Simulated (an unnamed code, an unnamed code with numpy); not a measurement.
# Calculated records

```
Band extrema and thermoelectric coefficients of AlGa3As4 (ordered alloy, x = 0.7
1.0
     5.66868    0.00000    0.00000
     0.00000    5.66868    0.00000
     0.00000    0.00000    5.66868
Ga Al As
3 1 4
Direct
  0.00000 0.00000 0.50000
  0.00000 0.50000 0.00000
  0.50000 0.00000 0.00000
  0.50000 0.50000 0.50000
  0.25023 0.25023 0.74977
  0.25023 0.74977 0.25023
  0.74977 0.25023 0.25023
  0.74977 0.74977 0.74977
# method: DFT r2SCAN, scalar-relativistic, plane waves, PAW; PAW set soft_1
# program: the unnamed code and the unnamed code with numpy post-processing
# settings of one run: cutoff 500 eV, 4×4×4 k-mesh, fixed occupations, PAW set soft 1
# cost: 5 runs, 4.3 min in all on 4 threads of AMD EPYC (Zen 3), shared host (the runs of this entry)
# notes: The structure was built from a prototype and need not be the compound’s stable phase. The valence top is 3-fold degenerate, so holes have several branches whose masses depend on direction. Spin–orbit coupling, left out here, would split a branch off, which lowers the hole density of states and the p-type Seebeck coefficient. Semilocal functionals usually give gaps that are too small, and light masses that are too light along with them. Spin–orbit coupling is left out, which can shift and split bands of the heavier elements.
# gap: 1.307 eV, direct
# valence-band maximum: Γ
# conduction-band minimum: Γ
# electron masses (mₑ): 0.0777, 0.0777, 0.0777
# hole masses along [100], from the top branch down (mₑ): 0.381, 0.381, 0.073
# hole masses along [111], from the top branch down (mₑ): 0.912, 0.912, 0.0597
# Seebeck coefficient at 300 K, p-type 1e19 cm⁻³ (x, y, z): 340, 340, 340 µV/K
```

[Launcher and loader lines and one remark on files are left out of these logs.]

[Logs are printed without paths, hosts, clocks, repeated set-up lines and the standing remarks that a program may print on its own settings, such as how far it seeks lower states.]

[Hosts, paths, dates, database ids (printed as entryN), source tags and the programs' standing remarks are cut or masked in the printed files.]
